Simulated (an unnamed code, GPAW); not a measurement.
**A 10-layer slab of Au(110): converging a work function**

Aim: the settings at which the work function of a 10-layer slab of Au(110) stops moving.

Calculated with GPAW 26.7.0 and the unnamed code; unnamed-code plane waves; slab in vacuum with a dipole correction, relaxation, in the first sound run; inputs show where later runs differ.

## Step 1: The starting structure

The cell holds 10 atoms: 10 Au. Its edges and angles: a = 4.080 Å, b = 2.885 Å, c = 28.982 Å, α = 90.0°, β = 90.0°, γ = 90.0°. Vacuum lies along c.

## Step 2: Relaxation

Forces are removed first; all later runs use this geometry. The lowest 5 atoms are held at bulk positions and keep their forces.

Input file input.yaml:

```yaml
crystal:
  lattice:
    - [4.08, 0.0, 0.0]
    - [0.0, 2.8849956672, 0.0]
    - [0.0, 0.0, 28.9824805026]
  atoms:
    - { symbol: Au, position: [0.5, 0.5, 0.2760288237] }
    - { symbol: Au, position: [0.0, 0.0, 0.3258001962] }
    - { symbol: Au, position: [0.5, 0.5, 0.3755715687] }
    - { symbol: Au, position: [0.0, 0.0, 0.4253429412] }
    - { symbol: Au, position: [0.5, 0.5, 0.4751143137] }
    - { symbol: Au, position: [0.0, 0.0, 0.5248856863] }
    - { symbol: Au, position: [0.5, 0.5, 0.5746570588] }
    - { symbol: Au, position: [0.0, 0.0, 0.6244284313] }
    - { symbol: Au, position: [0.5, 0.5, 0.6741998038] }
    - { symbol: Au, position: [0.0, 0.0, 0.7239711763] }
kpoints:
  mp_grid: { grid: [8, 11, 1] }
hamiltonian:
  xc: pbe
scf:
  occupations: { method: fermi_dirac, width: 0.1 }
efield:
  axis: 3
  dipole_correction: true
  ramp_width: 0.05
relax:
  f_tol: 0.02
  max_steps: 60
  constraints: [{ sites: [0, 1, 2, 3, 4] }]
output:
  write_potential: true
  write_density: true
  volumetric_format: npy
```

On the command line:

```sh
> dft run input.yaml --threads 4 --pin off --max-ram 8192MiB --backend cpu --events-out ev --progress --plain --runs-dir out
```

Numbers of over 12 decimals in the logs are rounded to 6 here.

What it wrote:

```text
Engine: dft, aarch64-unknown-linux-gnu
Pseudopotentials: kind: paw
Pseudopotential: Au, paw, valence charge 19, recommended cutoff 420 eV (normal), Au.paw
Functional definition: PBE
  parameter kappa = 0.804
  parameter beta = 0.066725
  exchange = pbe_x(kappa = kappa, mu = beta*pi^2/3)
  correlation = pbe_c(beta = beta)
Crystal: 10 atoms, lattice volume = 341.146 Å³
Basis set: ecut = 420 eV, 6677 PW (Γ), exchange–correlation on 60×40×400 points (8 copies of the dense FFT grid, shifted against one another)
Bands: 114, of which v1, the nominal top of the filled ones, is band 95 counted from 1 (94 counted from 0)
Symmetry: 4 space group operations
k-points: 30 of 88
Non-local potential: Au, projectors of the file, l = 0: 3, l = 1: 2, l = 2: 2, l = 3: 1
PAW form: soft (Blöchl's): semilocal exchange-correlation on the pseudo side does not see the compensation charge
PAW one-centre angular grid: Au, 590 points (default); XC on 64 Gauss nodes
Initial density: superposition of atomic densities (neutral atoms: chi_scale 0, normalization atom), corrected by the library's trained network
Initial wavefunctions: pseudopotential atomic-orbital guess
Functional: x = pbe(κ = 0.804, μ = 0.219515), c = pbe(β = 0.066725)
SCF iter   1: F=—  HF=-131491.822904 eV  |F-HF|=—  |Δ(HF+E_count)|=         —  Δρ=3.56e-3  dr2=1.47e0  ethr=1.77e-3  p=0.000 e·Å  D=1.43e-13 V/Å  ΔV_dip=-0.00 eV  dr2_dipole=1.79e-7  V_vac-E_F(+/−)=4.49/4.49 eV  ⟨swp⟩=6.5  Hψ=13418  notcnv=0  defer=166
efield: sawtooth ramp at fractional position 0.9750 (placed from the atoms, in the widest stretch of the axis that holds none; the zero of the levels goes with the place), width 0.0500; the density the first Hamiltonian is built on has a dipole p = 0.000 e·Å; the dipole correction subtracts the counter field D = 1.43e-13 V/Å, which shifts the + side's vacuum level by -0.00 eV against the − side's; the planar-averaged density in the ramp window peaks in size at 1.6e-5 e/Å³
preconditioner: auto → LDOS  [metal: Δε(μ)=0.011 eV  Ē_g=9.187 eV  σ=0.100 eV  W_gap=0.03  n_scr=78 (ndim 8)  ℏωp=21.1 eV  f_vac=0.464  D(μ)=3.16/eV (n_scr^D=10)  β→1.0]
SCF iter   2: F=—  HF=-131491.773315 eV  |F-HF|=—  |Δ(HF+E_count)|=   4.96e-2  Δρ=1.44e-3  dr2=9.69e-3  ethr=7.72e-4  p=-0.000 e·Å  D=-1.26e-5 V/Å  ΔV_dip=0.00 eV  dr2_dipole=4.94e-8  V_vac-E_F(+/−)=4.95/4.95 eV  ⟨swp⟩=2.0  Hψ=4073  notcnv=0  defer=226
SCF iter   3: F=—  HF=-131491.775860 eV  |F-HF|=—  |Δ(HF+E_count)|=   2.55e-3  Δρ=9.20e-4  dr2=5.01e-3  ethr=5.10e-6  p=-0.000 e·Å  D=-3.91e-6 V/Å  ΔV_dip=0.00 eV  dr2_dipole=1.10e-7  V_vac-E_F(+/−)=4.96/4.96 eV  ⟨swp⟩=2.8  Hψ=6894  notcnv=0  defer=226
SCF iter   4: F=—  HF=-131491.774660 eV  |F-HF|=—  |Δ(HF+E_count)|=   1.20e-3  Δρ=1.91e-4  dr2=2.65e-4  ethr=2.64e-6  p=-0.000 e·Å  D=-5.37e-6 V/Å  ΔV_dip=0.00 eV  dr2_dipole=1.85e-8  V_vac-E_F(+/−)=4.98/4.98 eV  ⟨swp⟩=2.3  Hψ=5715  notcnv=0  defer=226
SCF iter   5: F=—  HF=-131491.774622 eV  |F-HF|=—  |Δ(HF+E_count)|=   3.72e-5  Δρ=4.86e-5  dr2=1.38e-5  ethr=1.40e-7  p=-0.000 e·Å  D=-1.20e-6 V/Å  ΔV_dip=0.00 eV  dr2_dipole=2.80e-9  V_vac-E_F(+/−)=4.99/4.99 eV  ⟨swp⟩=2.4  Hψ=5450  notcnv=0  defer=226
SCF iter   6: F=-131491.774622 eV  HF=-131491.774624 eV  |F-HF|=1.80e-6  |Δ(HF+E_count)|=   1.61e-6  Δρ=2.05e-5  dr2=3.18e-6  ethr=5.26e-9  p=-0.000 e·Å  D=-1.33e-6 V/Å  ΔV_dip=0.00 eV  dr2_dipole=2.56e-10  V_vac-E_F(+/−)=4.99/4.99 eV  ⟨swp⟩=12.7  Hψ=29693  notcnv=0
SCF 1 converged in 6 iterations: F = -131491.774622 eV  dr2 = 3.18e-6
  Residual-converged pass: ⟨swp⟩=1.0  Hψ=3540  notcnv=0  max |occ|·‖R‖ = 6.9e-9 eV (tolerance 1.0e-8 eV)  dr2=3.18e-6  dr2_onsite=1.11e-7  max |Δocc| = 3.0e-11
  greatest PAW one-centre occupation: 1.000 electrons in one spin orbital (limit 2), on the Au atom at site 1 (counted from 0), in its partial waves of l = 0
relax step   1: F+E_penalty+E_count = -131491.77462229 eV  Δ(F+E_penalty+E_count) = +0.000e0 eV  max|allowed force component| = 6.889e-1 eV/Å  Δτ_max = 0.0000 Å  (6 SCF iters, dr2 threshold 1.00e-5 eV, accepted)
Initial density: handed on by an earlier stage of this run
Initial wavefunctions: those handed on with the density
iter 1 solved again at ethr=4.64e-5 eV; its pass at ethr=3.10e-3 eV (dr2=8.82e-2 eV) is discarded
SCF iter   1: F=—  HF=-131491.876502 eV  |F-HF|=—  |Δ(HF+E_count)|=         —  Δρ=4.48e-3  dr2=8.29e-2  ethr=4.64e-5  p=-0.000 e·Å  D=-4.72e-6 V/Å  ΔV_dip=0.00 eV  dr2_dipole=1.44e-4  V_vac-E_F(+/−)=5.02/5.02 eV  ⟨swp⟩=2.1  Hψ=13354  notcnv=0  defer=249
efield: sawtooth ramp at fractional position 0.9750 (handed on by an earlier solve), width 0.0500; the density the first Hamiltonian is built on has a dipole p = -0.000 e·Å; the dipole correction subtracts the counter field D = -4.72e-6 V/Å, which shifts the + side's vacuum level by +0.00 eV against the − side's; the planar-averaged density in the ramp window peaks in size at 6.2e-6 e/Å³
preconditioner: auto → LDOS  [metal: Δε(μ)=0.032 eV  Ē_g=9.261 eV  σ=0.100 eV  W_gap=0.08  n_scr=78 (ndim 8)  ℏωp=21.1 eV  f_vac=0.461  D(μ)=3.04/eV (n_scr^D=10)  β→1.0]
SCF iter   2: F=—  HF=-131491.874853 eV  |F-HF|=—  |Δ(HF+E_count)|=   1.65e-3  Δρ=2.69e-3  dr2=6.80e-2  ethr=4.36e-5  p=0.003 e·Å  D=1.80e-3 V/Å  ΔV_dip=-0.05 eV  dr2_dipole=9.29e-3  V_vac-E_F(+/−)=4.95/5.00 eV  ⟨swp⟩=2.3  Hψ=5563  notcnv=0  defer=249
SCF iter   3: F=—  HF=-131491.860681 eV  |F-HF|=—  |Δ(HF+E_count)|=   1.42e-2  Δρ=5.30e-4  dr2=1.68e-3  ethr=3.58e-5  p=-0.001 e·Å  D=-3.14e-4 V/Å  ΔV_dip=0.01 eV  dr2_dipole=5.41e-4  V_vac-E_F(+/−)=5.01/5.00 eV  ⟨swp⟩=2.0  Hψ=5271  notcnv=0  defer=249
SCF iter   4: F=—  HF=-131491.860274 eV  |F-HF|=—  |Δ(HF+E_count)|=   4.07e-4  Δρ=2.82e-4  dr2=4.17e-4  ethr=8.85e-7  p=-0.000 e·Å  D=-2.11e-4 V/Å  ΔV_dip=0.01 eV  dr2_dipole=5.55e-5  V_vac-E_F(+/−)=5.01/5.00 eV  ⟨swp⟩=2.8  Hψ=6016  notcnv=0  defer=249
SCF iter   5: F=—  HF=-131491.860188 eV  |F-HF|=—  |Δ(HF+E_count)|=   8.58e-5  Δρ=1.04e-4  dr2=6.09e-5  ethr=2.20e-7  p=-0.001 e·Å  D=-4.12e-4 V/Å  ΔV_dip=0.01 eV  dr2_dipole=1.34e-5  V_vac-E_F(+/−)=5.01/5.00 eV  ⟨swp⟩=2.0  Hψ=4708  notcnv=0  defer=249
SCF iter   6: F=-131491.860171 eV  HF=-131491.860176 eV  |F-HF|=5.08e-6  |Δ(HF+E_count)|=   1.27e-5  Δρ=2.49e-5  dr2=4.69e-6  ethr=1.56e-8  p=-0.001 e·Å  D=-4.87e-4 V/Å  ΔV_dip=0.01 eV  dr2_dipole=1.40e-6  V_vac-E_F(+/−)=5.01/5.00 eV  ⟨swp⟩=13.1  Hψ=33733  notcnv=0
SCF 2 converged in 6 iterations: F = -131491.860171 eV  dr2 = 4.69e-6
[...]
SCF iter   5: F=—  HF=-131491.896414 eV  |F-HF|=—  |Δ(HF+E_count)|=   4.14e-4  Δρ=1.59e-4  dr2=1.46e-4  ethr=3.65e-7  p=-0.002 e·Å  D=-8.04e-4 V/Å  ΔV_dip=0.02 eV  dr2_dipole=3.58e-5  V_vac-E_F(+/−)=5.02/5.00 eV  ⟨swp⟩=2.0  Hψ=4515  notcnv=0  defer=239
SCF iter   6: F=—  HF=-131491.896389 eV  |F-HF|=—  |Δ(HF+E_count)|=   2.49e-5  Δρ=3.12e-5  dr2=8.45e-6  ethr=7.71e-8  p=-0.002 e·Å  D=-9.34e-4 V/Å  ΔV_dip=0.03 eV  dr2_dipole=3.17e-6  V_vac-E_F(+/−)=5.03/5.00 eV  ⟨swp⟩=2.0  Hψ=5059  notcnv=0  defer=239
SCF iter   7: F=-131491.896387 eV  HF=-131491.896387 eV  |F-HF|=5.65e-8  |Δ(HF+E_count)|=   1.34e-6  Δρ=7.55e-6  dr2=2.33e-7  ethr=7.25e-10  p=-0.002 e·Å  D=-9.77e-4 V/Å  ΔV_dip=0.03 eV  dr2_dipole=9.11e-8  V_vac-E_F(+/−)=5.03/5.00 eV  ⟨swp⟩=12.7  Hψ=28921  notcnv=0
SCF 3 converged in 7 iterations: F = -131491.896387 eV  dr2 = 2.33e-7
  greatest PAW one-centre occupation: 1.000 electrons in one spin orbital (limit 2), on the Au atom at site 6 (counted from 0), in its partial waves of l = 0
relax step   3: F+E_penalty+E_count = -131491.89638743 eV  Δ(F+E_penalty+E_count) = -3.622e-2 eV  max|allowed force component| = 4.820e-2 eV/Å  Δτ_max = 0.1637 Å  (7 SCF iters, dr2 threshold 1.38e-6 eV, accepted)
SCF iter   1: F=—  HF=-131491.898540 eV  |F-HF|=—  |Δ(HF+E_count)|=         —  Δρ=9.62e-4  dr2=3.60e-3  ethr=2.04e-5  p=-0.002 e·Å  D=-9.76e-4 V/Å  ΔV_dip=0.03 eV  dr2_dipole=6.42e-7  V_vac-E_F(+/−)=5.03/5.01 eV  ⟨swp⟩=3.5  Hψ=7833  notcnv=0  defer=244
efield: sawtooth ramp at fractional position 0.9750 (handed on by an earlier solve), width 0.0500; the density the first Hamiltonian is built on has a dipole p = -0.002 e·Å; the dipole correction subtracts the counter field D = -9.76e-4 V/Å, which shifts the + side's vacuum level by +0.03 eV against the − side's; the planar-averaged density in the ramp window peaks in size at 6.9e-6 e/Å³
preconditioner: auto → LDOS  [metal: Δε(μ)=0.049 eV  Ē_g=9.182 eV  σ=0.100 eV  W_gap=0.12  n_scr=78 (ndim 8)  ℏωp=21.1 eV  f_vac=0.454  D(μ)=3.15/eV (n_scr^D=10)  β→1.0]
SCF iter   2: F=—  HF=-131491.898574 eV  |F-HF|=—  |Δ(HF+E_count)|=   3.44e-5  Δρ=7.21e-4  dr2=4.31e-3  ethr=1.90e-6  p=-0.000 e·Å  D=-4.75e-5 V/Å  ΔV_dip=0.00 eV  dr2_dipole=1.04e-3  V_vac-E_F(+/−)=5.00/5.00 eV  ⟨swp⟩=2.7  Hψ=6493  notcnv=0  defer=244
SCF iter   3: F=—  HF=-131491.897735 eV  |F-HF|=—  |Δ(HF+E_count)|=   8.39e-4  Δρ=1.52e-4  dr2=2.46e-4  ethr=1.90e-6  p=-0.002 e·Å  D=-1.05e-3 V/Å  ΔV_dip=0.03 eV  dr2_dipole=9.78e-5  V_vac-E_F(+/−)=5.03/5.00 eV  ⟨swp⟩=2.0  Hψ=5147  notcnv=0  defer=244
SCF iter   4: F=—  HF=-131491.897716 eV  |F-HF|=—  |Δ(HF+E_count)|=   1.91e-5  Δρ=9.54e-5  dr2=5.21e-5  ethr=1.29e-7  p=-0.002 e·Å  D=-9.55e-4 V/Å  ΔV_dip=0.03 eV  dr2_dipole=1.23e-5  V_vac-E_F(+/−)=5.03/5.00 eV  ⟨swp⟩=2.9  Hψ=5685  notcnv=0  defer=244
SCF iter   5: F=—  HF=-131491.897409 eV  |F-HF|=—  |Δ(HF+E_count)|=   3.07e-4  Δρ=3.00e-5  dr2=4.98e-6  ethr=2.74e-8  p=-0.002 e·Å  D=-1.07e-3 V/Å  ΔV_dip=0.03 eV  dr2_dipole=1.17e-6  V_vac-E_F(+/−)=5.03/5.00 eV  ⟨swp⟩=2.0  Hψ=5053  notcnv=0  defer=244
SCF iter   6: F=—  HF=-131491.897408 eV  |F-HF|=—  |Δ(HF+E_count)|=   9.92e-7  Δρ=6.18e-6  dr2=2.40e-7  ethr=2.62e-9  p=-0.002 e·Å  D=-1.10e-3 V/Å  ΔV_dip=0.03 eV  dr2_dipole=2.03e-8  V_vac-E_F(+/−)=5.03/5.00 eV  ⟨swp⟩=2.1  Hψ=5255  notcnv=0  defer=244
SCF iter   7: F=-131491.897408 eV  HF=-131491.897408 eV  |F-HF|=1.33e-8  |Δ(HF+E_count)|=   5.21e-8  Δρ=1.57e-6  dr2=8.43e-9  ethr=5.26e-11  p=-0.002 e·Å  D=-1.11e-3 V/Å  ΔV_dip=0.03 eV  dr2_dipole=8.47e-11  V_vac-E_F(+/−)=5.03/5.00 eV  ⟨swp⟩=11.3  Hψ=25627  notcnv=0
SCF 4 converged in 7 iterations: F = -131491.897408 eV  dr2 = 8.43e-9
relax step   4: F+E_penalty+E_count = -131491.89740788 eV  Δ(F+E_penalty+E_count) = -1.020e-3 eV  max|allowed force component| = 6.940e-3 eV/Å  Δτ_max = 0.0333 Å  (7 SCF iters, accepted)
NSCF: frozen V_eff on 30 k-points
the band table was solved once a step of the walk had ended and its energy, with any forces and stress, was formed, with the checks that follow a solve (18328 applications of the Hamiltonian). They found nothing against the state; the energy, forces and stress were not computed again (output.eigenvalues in the input reference)
WARN: The input density's exchange-correlation potential varies sharply where the density is thin. Do not read a vacuum level from v_tot or v_xc, or from such a field of the output density. On a cell that repeats whose density bears no net charge and no dipole along the vacuum's axis use v_es (v_loc + v_h of the components); under efield.dipole_correction with no amplitude use v_es + v_field, which holds any external [...]
SCF converged after 7 iterations
Free energy (F): -131491.897408 eV
Harris-Foulkes:  -131491.897408 eV  (|F-HF|=1.33e-8)
Internal energy: -131491.796084 eV  (E = F + TS)
E sigma→0 (E₀):  -131491.846746 eV
Entropy (-TS):   -0.101324 eV (-10.132 meV/atom)
Fermi energy:    7.719925 eV
Dipole field:    D = -0.001099 V/Å  (p = -0.002072 e·Å, saw-weighted, corrected)
Work function:   Φ+ = 5.0316 eV   Φ− = 4.9997 eV
Levels:          The Fermi level and band energies are counted from a zero that moves with the ramp; work functions are not
--- Per-component energies (eV) ---
  E_band       = -4461.437094
  E_kinetic    = 6045.433428
  E_local      = -337857.859006  (includes V_loc(G=0)·N_el)
  E_nonlocal   = 744.080196
  E_hartree    = 166486.018050
  E_xc         = -2276.388231
  E_vxc        = -2747.030446  (∫ρ·V_xc dr)
  E_paw        = -97068.611963  (= ΣΔE_a)
  E_vpaw       = -3618.134052  (= ΣTr[D̂ρ^β])
  E_aug_tail   = 0.014528  (compensation charges beyond the density's cutoff)
  E_efield     = 0.000001  (sawtooth field / dipole correction)
  E_vefield    = 0.024139  (∫n·V_field dr)
  E_ewald      = 132435.516914
  E_smearing   = -0.101324  (= −TS)
  E_closure    = -0.000000  (closes the sum)
  Σ components = -131491.897408   (vs F -131491.897408, Δ=0.00e0)
--- Forces (eV/Å), atoms counted from 1 ---
  atom   1  Au     0.00000000     0.00000000    -0.02822828
  atom   2  Au     0.00000000     0.00000000    -0.68162647
  atom   3  Au     0.00000000     0.00000000     0.02017675
  atom   4  Au     0.00000000     0.00000000     0.17826936
  atom   5  Au     0.00000000     0.00000000     0.50249223
  atom   6  Au     0.00000000     0.00000000    -0.00184684
  atom   7  Au     0.00000000     0.00000000     0.00161791
  atom   8  Au     0.00000000     0.00000000     0.00402876
  atom   9  Au     0.00000000     0.00000000    -0.00190684
  atom  10  Au     0.00000000     0.00000000     0.00693963
  max |Σ_I F_I| component: 8.38e-5 eV/Å
--- Band table (eV; the first three rows and the last of 30) ---
  k-point 0: bands = [... 91 lower, 5.9206, 6.1327, 6.1912, 6.2400, 7.1240, 8.3941, 9.5673, 9.9685, ... 15 higher]
  k-point 1: bands = [... 91 lower, 5.9036, 6.0393, 6.1824, 6.2885, 7.2464, 8.5794, 10.1666, 10.1746, ... 15 higher]
  k-point 2: bands = [... 91 lower, 6.0294, 6.0809, 6.1737, 6.4159, 7.5971, 9.0817, 10.7195, 11.5258, ... 15 higher]
  k-point 29: bands = [... 91 lower, 7.4687, 8.5677, 8.5897, 9.7451, 9.7477, 10.6100, 10.6744, 11.2330, ... 15 higher]
--- Relaxed structure (4 steps of the walk, 4 accepted, 0 SCFs on fresh bases) ---
  F+E_penalty+E_count = -131491.89740788 eV   max|allowed force component| = 6.940e-3 eV/Å
  atoms:
    - { symbol: Au, position: [0.5, 0.5, 0.2760288237] }
    - { symbol: Au, position: [0.0, 0.0, 0.325800] }
    - { symbol: Au, position: [0.5, 0.5, 0.375572] }
    - { symbol: Au, position: [0.0, 0.0, 0.425343] }
    - { symbol: Au, position: [0.5, 0.5, 0.475114] }
    - { symbol: Au, position: [0.0, 0.0, 0.528065] }
    - { symbol: Au, position: [0.5, 0.5, 0.580800] }
    - { symbol: Au, position: [0.0, 0.0, 0.631983] }
    - { symbol: Au, position: [0.5, 0.5, 0.687249] }
    - { symbol: Au, position: [0.0, 0.0, 0.733931] }
```

Elapsed: 3.9 min, on 4 threads of Arm Neoverse N1, shared host; peak memory 1.5 GiB.

The steps of the relaxation:

```csv
step,energy less that of the first step (eV),largest force component (eV/Å)
1,0.0000,0.6889
2,-0.0855,0.1485
3,-0.1218,0.0482
4,-0.1228,0.0069
```

Forces are held to the 4 operations that the run works with; a distortion that breaks them can't arise in this run.

The atoms that moved most (Å):

```csv
atom,dx,dy,dz,length
Au9,0.000,0.000,0.378,0.378
Au10,0.000,0.000,0.289,0.289
Au8,0.000,0.000,0.219,0.219
Au7,0.000,0.000,0.178,0.178
Au6,0.000,0.000,0.092,0.092
```

Numbers from this step:

```yaml
free_energy: -131491.8974 eV
smearing_term_ts: 0.1013 eV
symmetry_operations: 4
upper_work_function: 5.032 eV
lower_work_function: 5.000 eV
dipole_along_the_normal: -0.002072 e·Å
dipole_field: -0.001099 V/Å
vacuum_level_above: 12.75 eV
vacuum_level_below: 12.72 eV
```

The electrostatic potential energy of an electron (with the applied field's), less the Fermi level, planar mean oscillates, so the rows of the table below give means over windows of 1.45 Å about each position, cut where the curve ends. Its maxima inside the range that stand out by 2 % of the span (Å: eV): 8.7: -7.14, 10.1: -7.53, 11.6: -7.57, 13.0: -7.54, 14.5: -6.03, 16.1: -6.05, 17.5: -6.76, 19.1: -4.88, 20.7: -8.54. Its minima: 8.1: -8.89, 9.4: -9.59, 10.9: -9.74, 12.3: -9.75, 13.8: -9.57, 15.4: -9.36, 16.8: -9.43, 18.3: -9.33, 20.0: -9.50, 21.2: -9.13.

The electrostatic potential energy of an electron (with the applied field's), less the Fermi level, planar mean by z; means over each step:

z (Å), electrostatic potential energy of an electron (with the applied field's), less the Fermi level, planar mean (eV) and a bar from the least value:
```
     0.72       5.00 ##############################
     2.17       5.00 ##############################
     3.62       5.00 ##############################
     5.07       4.98 ##############################
     6.52       3.71 ###########################
     7.97      -6.92 ####
     9.42      -8.52 
    10.87      -8.69 
    12.32      -8.70 
    13.77      -8.32 #
    15.22      -7.96 ##
    16.67      -8.03 #
    18.12      -8.05 #
    19.57      -7.54 ###
    21.02      -8.35 #
    22.47       2.27 ########################
    23.92       4.98 ##############################
    25.37       5.03 ##############################
    26.82       5.03 ##############################
    28.27       5.03 ##############################
```

The valence density, planar mean oscillates, so the rows of the table below give means over windows of 1.45 Å about each position, cut where the curve ends. Its maxima inside the range that stand out by 2 % of the span (Å: e/Å³): 8.0: 1.47, 9.4: 1.51, 10.9: 1.51, 12.3: 1.51, 13.8: 1.50, 15.4: 1.49, 16.8: 1.50, 18.3: 1.49, 20.0: 1.49, 21.3: 1.48. Its minima: 8.7: 0.716, 10.1: 0.713, 11.6: 0.712, 13.0: 0.711, 14.5: 0.604, 16.1: 0.603, 17.5: 0.664, 19.1: 0.524, 20.6: 0.843.

The valence density, planar mean by z; means over each step:

```csv
z (Å),"valence density, planar mean (e/Å³)"
3.62,1.9e-5
5.07,9.1e-4
6.52,0.0646
7.97,1.04
9.42,1.12
10.87,1.12
12.32,1.12
13.77,1.10
15.22,1.08
16.67,1.08
18.12,1.08
19.57,1.03
21.02,1.14
22.47,0.166
23.92,0.00192
25.37,3.8e-5
```

The relaxation lowered the energy of the cell by 0.123 eV.

(Continued in part 2 of 3.)

[Logs are printed without paths, hosts, clocks, repeated set-up lines and the standing remarks that a program may print on its own settings, such as how far it seeks lower states.]

[Hosts, paths, dates, database ids (printed as entryN), source tags and the programs' standing remarks are cut or masked in the printed files.]
